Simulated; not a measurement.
# The gap of Sb (honeycomb multilayer): a ladder of methods and an error budget

Aim: a best estimate of the quasiparticle gap of Sb (honeycomb multilayer), with each correction and its cost laid out.

Program: an electronic-structure code. Level of theory: density functionals, hybrids, G0W0, plane waves, PAW. Results are calculated unless marked as measured.

### Step 1. Starting point

The cell holds 6 atoms: 6 Sb. Its edges and angles: a = 4.079 Å, b = 4.079 Å, c = 49.100 Å, α = 90.0°, β = 90.0°, γ = 120.0°. Regions: layer 1 (Sb-hc), 2 atoms (2 Sb); layer 2 (Sb-hc), 2 atoms (2 Sb); layer 3 (Sb-hc), 2 atoms (2 Sb). Vacuum lies along c.

The structure was relaxed with PBE-D3(BJ). The runs that relaxed it are not among those shown. Spin-orbit coupling is left out unless a step names it. The Coulomb interaction is cut off across the vacuum.

### Step 2. PBE bands

The cheap functional maps the bands first; the places of the edges decide which points the dearer methods must see.

This step: DFT, PBE, plane waves, PAW; PAW set soft_1.

Contents of input.yaml:

```yaml
crystal:
  lattice:
    - [4.0788633379, 0.0, 0.0]
    - [-2.0394316689, 3.5323992692, 0.0]
    - [0.0, 0.0, 49.1]
  atoms:
    - { symbol: Sb, position: [0.3333333333, 0.6666666667, 0.4016049254] }
    - { symbol: Sb, position: [0.6666666667, 0.3333333333, 0.3681037913] }
    - { symbol: Sb, position: [0.6666666667, 0.3333333333, 0.5167586587] }
    - { symbol: Sb, position: [0.3333333333, 0.6666666667, 0.4832413413] }
    - { symbol: Sb, position: [0.3333333333, 0.6666666667, 0.6318962087] }
    - { symbol: Sb, position: [0.6666666667, 0.3333333333, 0.5983950746] }
  periodic: [true, true, false]
kpoints:
  mp_grid: { grid: [6, 6, 1] }
  band_path:
    path:
      - [0, 0, 0]
      - [0.5, 0, 0]
      - [0.3333333333333, 0.3333333333333, 0]
      - [0, 0, 0]
    npoints: 10
hamiltonian:
  xc: pbe
  pseudopotentials: { kind: paw, paw: { folder: soft_1 } }
scf:
  occupations: { method: fermi_dirac, width: 0.02 }
  n_extra_bands: 6
output:
  eigenvalues: true
  write_density: true
  write_potential: true
  elf: true
  volumetric_format: npy
```

The run is started by

```sh
dft run input.yaml --threads 4 --pin off --max-ram 17510MiB --backend cpu --events-out ev --progress --plain --runs-dir out
```

Numbers of over 12 decimals in the logs are rounded to 6 here.

What it wrote:

```text
scf.n_extra_bands = 6 over 45 filled bands (N_el = 90.0): the run solves 51 bands
Engine: dft, aarch64-unknown-linux-gnu
Pseudopotentials: kind: paw
Pseudopotential: Sb, paw, valence charge 15, recommended cutoff 420 eV (normal), soft_1/Sb.paw
Functional definition: PBE
  parameter kappa = 0.804
  parameter beta = 0.066725
  exchange = pbe_x(kappa = kappa, mu = beta*pi^2/3)
  correlation = pbe_c(beta = beta)
Crystal: 6 atoms, lattice volume = 707.441 Å³
Basis set: ecut = 420 eV, 13773 PW (Γ)
Bands: 51, of which v1, the nominal top of the filled ones, is band 45 counted from 1 (44 counted from 0)
Symmetry: 12 space group operations
Space group: P-3m1 (ITA 164), of the structure as read, at distance tolerance 8.9e-5 Å
k-points: 7 of 36
Non-local potential: Sb, projectors of the file, l = 0: 2, l = 1: 2, l = 2: 2, l = 3: 1
PAW form: soft (Blöchl's): semilocal exchange-correlation on the pseudo side does not see the compensation charge
PAW one-centre angular grid: Sb, 590 points (default); XC on 64 Gauss nodes
Initial density: superposition of atomic densities (neutral atoms: chi_scale 0, normalization atom)
Initial wavefunctions: pseudopotential atomic-orbital guess
Functional: x = pbe(κ = 0.804, μ = 0.219515), c = pbe(β = 0.066725)
iter 1 solved again at ethr=8.07e-4 eV; its pass at ethr=3.10e-3 eV (dr2=7.26e-1 eV) is discarded
SCF iter   1: F=—  HF=-38906.941196 eV  |F-HF|=—  |Δ(HF+E_count)|=         —  Δρ=9.85e-3  dr2=7.26e-1  ethr=8.07e-4  ⟨swp⟩=2.0  Hψ=2300  notcnv=0
preconditioner: auto → Resta (q_TF=auto, 1.935 Å⁻¹)  ε∞=2.2  [insulator: Δε(μ)=0.693 eV  Ē_g=6.948 eV  σ=0.020 eV  W_gap=1.00  n_scr=96 (ndim 8)  ℏωp=7.6 eV  f_vac=0.650  D(μ)=0.00/eV (n_scr^D=0)  ε∞_Penn≈2.2  vacuum switching on, ρ_ref=3.5e-3 e/Å³]
SCF iter   2: F=—  HF=-38906.869529 eV  |F-HF|=—  |Δ(HF+E_count)|=   7.17e-2  Δρ=5.43e-3  dr2=2.16e-1  ethr=8.07e-4  ⟨swp⟩=2.4  Hψ=469  notcnv=0
SCF iter   3: F=—  HF=-38906.852306 eV  |F-HF|=—  |Δ(HF+E_count)|=   1.72e-2  Δρ=6.01e-4  dr2=9.47e-3  ethr=2.39e-4  ⟨swp⟩=3.7  Hψ=672  notcnv=0
SCF iter   4: F=—  HF=-38906.854283 eV  |F-HF|=—  |Δ(HF+E_count)|=   1.98e-3  Δρ=4.93e-4  dr2=1.77e-2  ethr=1.05e-5  ⟨swp⟩=4.7  Hψ=696  notcnv=0
SCF iter   5: F=—  HF=-38906.853178 eV  |F-HF|=—  |Δ(HF+E_count)|=   1.10e-3  Δρ=8.31e-5  dr2=1.31e-4  ethr=1.05e-5  ⟨swp⟩=2.9  Hψ=507  notcnv=0  defer=2
SCF iter   6: F=—  HF=-38906.853217 eV  |F-HF|=—  |Δ(HF+E_count)|=   3.85e-5  Δρ=2.75e-5  dr2=7.06e-6  ethr=1.46e-7  ⟨swp⟩=3.7  Hψ=794  notcnv=0  defer=2
SCF iter   7: F=—  HF=-38906.853250 eV  |F-HF|=—  |Δ(HF+E_count)|=   3.32e-5  Δρ=9.66e-6  dr2=7.49e-7  ethr=7.84e-9  ⟨swp⟩=3.3  Hψ=767  notcnv=0  defer=2
SCF iter   8: F=-38906.853251 eV  HF=-38906.853251 eV  |F-HF|=1.00e-7  |Δ(HF+E_count)|=   6.84e-7  Δρ=1.90e-6  dr2=3.36e-8  ethr=1.11e-10  ⟨swp⟩=9.3  Hψ=1464  notcnv=0
SCF 1 converged in 8 iterations: F = -38906.853251 eV  dr2 = 3.36e-8
[...]
NSCF: frozen V_eff on 31 k-points
WARN: The output density's exchange-correlation potential varies sharply where the density is thin. Do not read a vacuum level from v_tot or v_xc, or from such a field of the output density. On a cell that repeats whose density bears no net charge and no dipole along the vacuum's axis use v_es (v_loc + v_h of the components); under efield.dipole_correction with no amplitude use v_es + v_field, which holds any externa [...]
SCF converged after 8 iterations
Free energy (F): -38906.853251 eV
Harris-Foulkes:  -38906.853251 eV  (|F-HF|=1.00e-7)
Internal energy: -38906.853251 eV  (E = F + TS)
E sigma→0 (E₀):  -38906.853251 eV
Fermi energy:    -4.264092 eV
--- Per-component energies (eV) ---
  E_band       = -2274.339036
  E_kinetic    = 973.848979
  E_local      = -359869.243913  (includes V_loc(G=0)·N_el)
  E_nonlocal   = 2338.363011
  E_hartree    = 178482.587502
  E_xc         = -590.428280
  E_vxc        = -540.553661  (∫ρ·V_xc dr)
  E_paw        = -27261.459506  (= ΣΔE_a)
  E_vpaw       = -2141.941424  (= ΣTr[D̂ρ^β])
  E_aug_tail   = 0.000826  (compensation charges beyond the density's cutoff)
  E_ewald      = 167019.478131
  E_smearing   = -0.000000  (= −TS)
  E_closure    = -0.000000  (closes the sum)
  Σ components = -38906.853251   (vs F -38906.853251, Δ=0.00e0)
--- Band table (eV; the first three rows and the last of 7) ---
  k-point 0: bands = [... 41 lower, -4.7491, -4.7168, -4.7168, -4.6615, -3.2774, -2.9194, -2.7075, -2.0568, ... 2 higher]
  k-point 1: bands = [... 41 lower, -5.3613, -5.3156, -5.2836, -4.6066, -3.1626, -2.9635, -2.7618, -1.6165, ... 2 higher]
  k-point 2: bands = [... 41 lower, -6.0636, -6.0317, -5.7063, -5.2710, -3.9219, -3.5077, -3.0646, -2.1113, ... 2 higher]
  k-point 6: bands = [... 41 lower, -6.6717, -6.6717, -6.3073, -6.3073, -3.7379, -3.4083, -3.0744, -1.8532, ... 2 higher]
```

Run time: 11 s. Hardware: 4 threads of Arm Neoverse V1, shared host; peak memory 1.3 GiB; 42 s of CPU time.

The column dr2 measures how far the density is from self-consistency, as an energy; F and HF (Harris–Foulkes) agree once it is small.

This step gave:

* filled bands: 45
* gap: 0.6611 eV
* valence top at: k = (0.067, 0.067, 0.000)
* conduction bottom at: k = (0.000, 0.333, 0.000)
* least direct gap: 1.100 eV
* cell height: 49.10 Å
* thickness between outer atoms: 12.95 Å
* ionisation potential (top face): 4.583 eV
* electron affinity (top face): 3.922 eV

The gap is indirect, with the least direct gap 0.44 eV higher.

Electronic bands along the path, in eV, zero at the top of the highest nominally filled band:

```
  point  band 42  band 43  band 44  band 45  band 46  band 47  band 48  band 49
      Γ    -0.17    -0.13    -0.13    -0.08     1.31     1.66     1.88     2.53
halfway    -1.15    -1.11    -0.82    -0.23     0.87     1.17     1.51     2.99
      M    -1.78    -1.77    -1.74    -1.42     1.15     1.40     1.58     1.69
halfway    -2.20    -2.09    -1.73    -1.41     1.32     1.74     2.14     2.35
      K    -2.09    -2.09    -1.72    -1.72     0.85     1.17     1.51     2.73
halfway    -2.04    -1.37    -0.79    -0.23     1.61     1.97     2.32     2.40
      Γ    -0.17    -0.13    -0.13    -0.08     1.31     1.66     1.88     2.53
```

ELF in the ca plane at fractional y = 0.333, with atoms of Sb within 0.2 Å of it. It is the smooth field of the valence electrons, not physical close to the nuclei.

Ten even steps from '0' (0.00) to '9' (0.71), each cell a mean:
```
55310013456777667984127986667765543100000000
32100001134664335896139964345653210000000000
20000000013543102697249841024542100000000000
10000000013442001697249730013432000000000000
21000000013543113797249851124542100000000000
32100001234665446896139975446654211000000000
65420014566777667873016887667766653210000000
78741036876677655431002455567767887521000000
78851048976665321100000012345667898742000000
78851048876665422100000112356667898641000000
77741036776777666541003566677767786421000000
```
Columns run along c (16.0 Å, from fractional 0.41 to 0.73 of the cell), rows up along a (4.1 Å). Atoms in or near the plane, at fractional coordinates: Sb at (0.52, 0.67), Sb at (0.60, 0.67).

Valence density in the ca plane at fractional y = 0.333, with atoms of Sb within 0.2 Å of it. It is the smooth field of the valence electrons, not physical close to the nuclei.

Values in units of 1e0 e/Å³, 6 rows by 16 columns, each cell a mean:
```
0.1 0.0 0.0 0.1 0.3 1.0 0.2 0.0 0.2 1.0 0.3 0.1 0.0 0.0 0.0 0.0
0.0 0.0 0.0 0.1 0.8 8.7 1.0 0.1 0.8 8.6 1.1 0.1 0.0 0.0 0.0 0.0
0.0 0.0 0.0 0.1 0.6 5.9 0.8 0.1 0.6 5.9 0.8 0.1 0.0 0.0 0.0 0.0
0.1 0.0 0.0 0.1 0.3 0.4 0.2 0.0 0.1 0.4 0.3 0.1 0.0 0.0 0.0 0.0
0.2 0.0 0.1 0.2 0.2 0.1 0.0 0.0 0.0 0.1 0.2 0.2 0.1 0.0 0.0 0.0
0.1 0.0 0.0 0.2 0.2 0.1 0.0 0.0 0.0 0.1 0.2 0.2 0.1 0.0 0.0 0.0
```
Columns run along c (16.0 Å, from fractional 0.41 to 0.73 of the cell), rows up along a (4.1 Å). Atoms in or near the plane, at fractional coordinates: Sb at (0.52, 0.67), Sb at (0.60, 0.67).

### Step 3. PBE+SOC

Spin-orbit coupling can split or shift the edges; a non-collinear run measures by how much.

This step: DFT, PBE with spin-orbit coupling, plane waves, PAW; PAW set soft_1.

input.yaml, the sections that differ from step 2:

```yaml
kpoints:
  mp_grid: { grid: [6, 6, 1] }
  band_path:
    path:
      - [0.0, 0.0, 0.0]
      - [0.5, 0.0, 0.0]
      - [0.3333333333, 0.3333333333, 0.0]
      - [0.0666666667, 0.0666666667, 0.0]
      - [0.0, 0.3333333333, 0.0]
      - [0.25, 0.0, 0.0]
    npoints: 1
hamiltonian:
  xc: pbe
  pseudopotentials: { kind: paw_fr, paw: { folder: soft_1 } }
scf:
  occupations: { method: fermi_dirac, width: 0.02 }
  n_extra_bands: 12
magnetization:
  noncollinear: true
  spin_orbit: true
# crystal, output: as in step 2
```

What it wrote:

```text
[...]
non-collinear run that drives no moment, with spin-orbit: no starting moment large enough to seed its density (crystal.atoms[].spin), no starting occupations that ask for one, no magnetisation constraint and no magnetic field, so the semilocal B_xc is pinned to zero
Crystal: 6 atoms, lattice volume = 707.441 Å³
Basis set: ecut = 420 eV, 13773 PW (Γ)
[...]
k-point 0: bands = [... 86 lower, -4.4706, -4.4706, -4.4416, -4.4416, -3.3221, -3.3221, -2.9934, -2.9934, ... 8 higher]
  k-point 1: bands = [... 86 lower, -5.1291, -5.1291, -4.5510, -4.5510, -3.1920, -3.1920, -2.9956, -2.9956, ... 8 higher]
  k-point 2: bands = [... 86 lower, -5.6212, -5.6212, -5.2316, -5.2316, -3.9170, -3.9170, -3.5071, -3.5071, ... 8 higher]
  k-point 6: bands = [... 86 lower, -6.4144, -6.4144, -6.2165, -6.2165, -3.7343, -3.7343, -3.4075, -3.4075, ... 8 higher]
[key lines of the parts left out:]
SCF converged after 9 iterations
Magnetization: |M| = 0.0000 μB,  M = (+0.0000, +0.0000, +0.0000) μB
Free energy (F): -38921.324537 eV
Fermi energy:    -4.193441 eV
```

Elapsed: 72 s, on 4 threads; peak memory 3.7 GiB; 4.8 min of CPU time.

Numbers from this step:

```
gap                             : 0.5246 eV
valence top at                  : Γ
conduction bottom at            : k = (0.000, 0.333, 0.000)
least direct gap                : 1.062 eV
ionisation potential (top face) : 4.441 eV
electron affinity (top face)    : 3.917 eV
```

The gap stands −0.14 eV against PBE.

### Step 4. HSE06

The screened hybrid is the usual rung above semilocal functionals: a quarter of exact exchange, cut off beyond a few ångström.

This step: DFT, HSE06, plane waves, PAW; PAW set soft_1.

Edit input.yaml of step 3 so:

```diff
@@ -14,3 +14,3 @@
 kpoints:
-  mp_grid: { grid: [6, 6, 1] }
+  mp_grid: { grid: [3, 3, 1] }
   band_path:
@@ -25,15 +25,8 @@
 hamiltonian:
-  xc: pbe
-  pseudopotentials: { kind: paw_fr, paw: { folder: soft_1 } }
+  xc: hse06
+  pseudopotentials: { kind: paw, paw: { folder: soft_1 } }
 scf:
-  occupations: { method: fermi_dirac, width: 0.02 }
-  n_extra_bands: 12
-magnetization:
-  noncollinear: true
-  spin_orbit: true
+  occupations: { method: fixed }
+  n_extra_bands: 6
 output:
   eigenvalues: true
-  write_density: true
-  write_potential: true
-  elf: true
-  volumetric_format: npy
```

What it wrote:

```text
[...]
davidson cushion auto → on  (no smearing: the cushion is to keep the highest requested band from converging to the state above it; pin scf.eigensolver.cushion to override)
Crystal: 6 atoms, lattice volume = 707.441 Å³
Basis set: ecut = 420 eV, 13773 PW (Γ)
Bands: 51, of which v1, the nominal top of the filled ones, is band 45 counted from 1 (44 counted from 0)
Symmetry: 12 space group operations
[...]
k-points: 3 of 9
[...]
Internal energy: -38931.293360 eV  (E = F + TS)
E sigma→0 (E₀):  -38931.293360 eV
Fermi energy:    -4.787439 eV
[...]
--- Band table (eV) ---
  k-point 0: bands = [... 41 lower, -5.0151, -4.9828, -4.9828, -4.7874, -2.8094, -2.4424, -2.2085, -1.6628, ... 2 higher]
  k-point 1: bands = [... 41 lower, -6.4414, -6.4092, -5.9832, -5.4790, -3.6466, -3.1999, -2.7280, -1.7167, ... 2 higher]
  k-point 2: bands = [... 41 lower, -7.0760, -7.0760, -6.6499, -6.6499, -3.4852, -3.1216, -2.7563, -1.4616, ... 2 higher]
  the weakly bound empty levels are not read free of the cell's end (exact_exchange)
[key lines of the parts left out:]
Free energy (F): -38931.293360 eV
```

The job ended after 2.8 min (4 threads; peak memory 6 GiB; 11 min of CPU time).

Numbers from this step:

```
gap                             : 1.082 eV
valence top at                  : k = (0.067, 0.067, 0.000)
conduction bottom at            : k = (0.000, 0.333, 0.000)
least direct gap                : 1.572 eV
ionisation potential (top face) : 4.729 eV
electron affinity (top face)    : 3.646 eV
```

The gap stands +0.42 eV against PBE.

### Step 5. G0W0, 3×3×1 mesh, 346 empty bands, screening to 36 eV, PAW set soft_1 files

G0W0 replaces the xc potential by the self-energy, built once from these orbitals. Only a window of levels is corrected, while the sums run over the empty bands that the input names. This step takes PAW set soft_1 files.

This step: G0W0 on PBE, plane waves, PAW; PAW set soft_1.

Edit input.yaml of step 4 so:

```diff
@@ -15,13 +15,4 @@
   mp_grid: { grid: [3, 3, 1] }
-  band_path:
-    path:
-      - [0.0, 0.0, 0.0]
-      - [0.5, 0.0, 0.0]
-      - [0.3333333333, 0.3333333333, 0.0]
-      - [0.0666666667, 0.0666666667, 0.0]
-      - [0.0, 0.3333333333, 0.0]
-      - [0.25, 0.0, 0.0]
-    npoints: 1
 hamiltonian:
-  xc: hse06
+  xc: pbe
   pseudopotentials: { kind: paw, paw: { folder: soft_1 } }
@@ -29,4 +20,7 @@
   occupations: { method: fixed }
-  n_extra_bands: 6
-output:
-  eigenvalues: true
+gw:
+  n_empty_bands: 346
+  ecut_chi: 36
+  qp_bands: [v2, c2]
+  qp_kpoints: band_edges
+  screening: { model: contour_deformation }
```

What it wrote:

```text
[...]
Crystal: 6 atoms, lattice volume = 707.441 Å³
Basis set: ecut = 420 eV, 13773 PW (Γ)
Bands: 54, of which v1, the nominal top of the filled ones, is band 45 counted from 1 (44 counted from 0)
Symmetry: 12 space group operations
[...]
k-points: 3 of 9
[...]
1    46     -3.7577    -7.3104    -3.0557   -10.4667  0.7413    -3.6568    -3.6570  root
     1    47     -3.3389    -7.3962    -3.2273   -10.8433  0.7296    -3.1173    -3.1192  root
     2    44     -6.1406   -14.2305     1.7837   -12.5479  0.7052    -6.0401    -6.0396  root
     2    45     -6.1406   -14.2305     1.7837   -12.5479  0.7052    -6.0401    -6.0396  root
     2    46     -3.5720    -6.5317    -3.0983    -9.7124  0.7362    -3.4895    -3.4897  root
     2    47     -3.2357    -6.7512    -3.1952   -10.1026  0.7220    -3.0778    -3.0795  root
[key lines of the parts left out:]
SCF converged after 9 iterations
Free energy (F): -38905.752658 eV
Fermi energy:    -4.511248 eV
```

It took 49 s on 4 threads; peak memory 2.6 GiB.

Numbers from this step:

| Item | Value |
| --- | --- |
| bands summed | 391 |
| plane waves in the screening matrix | 283 |
| G0W0 gap on the mesh | 0.4982 eV |
| k of the valence top | 0, 0, 0 |
| k of the conduction bottom | 0, 0.3333, 0 |
| starting gap on the mesh | 0.7536 eV |
| least direct G0W0 gap on the computed points | 1.228 eV |

The gap on the mesh goes from 0.75 eV to 0.50 eV, a correction of −0.26 eV. Between the two edge states, bare exchange in place of the xc potential would open the gap by 3.52 eV, and correlation takes back 3.77 eV. The start differs from the 0.66 eV found before because this mesh misses an edge.

(Part 1 of 2 ends here.)

[Paths, hosts, dates, memory and timing lines, banners, echoed tables and standing remarks are left out of the program output.]

[Logs are printed without paths, hosts, clocks, repeated set-up lines and the standing remarks that a program may print on its own settings, such as how far it seeks lower states.]

[Runs of the session that timed out or met a known fault of the program may be left out.]

[Cells called generated may have been cut or substituted from an entry of the Crystallography Open Database or the Materials Project.]

[Hosts, paths, dates, database ids (printed as entryN), source tags and the programs' standing remarks are cut or masked in the printed files.]
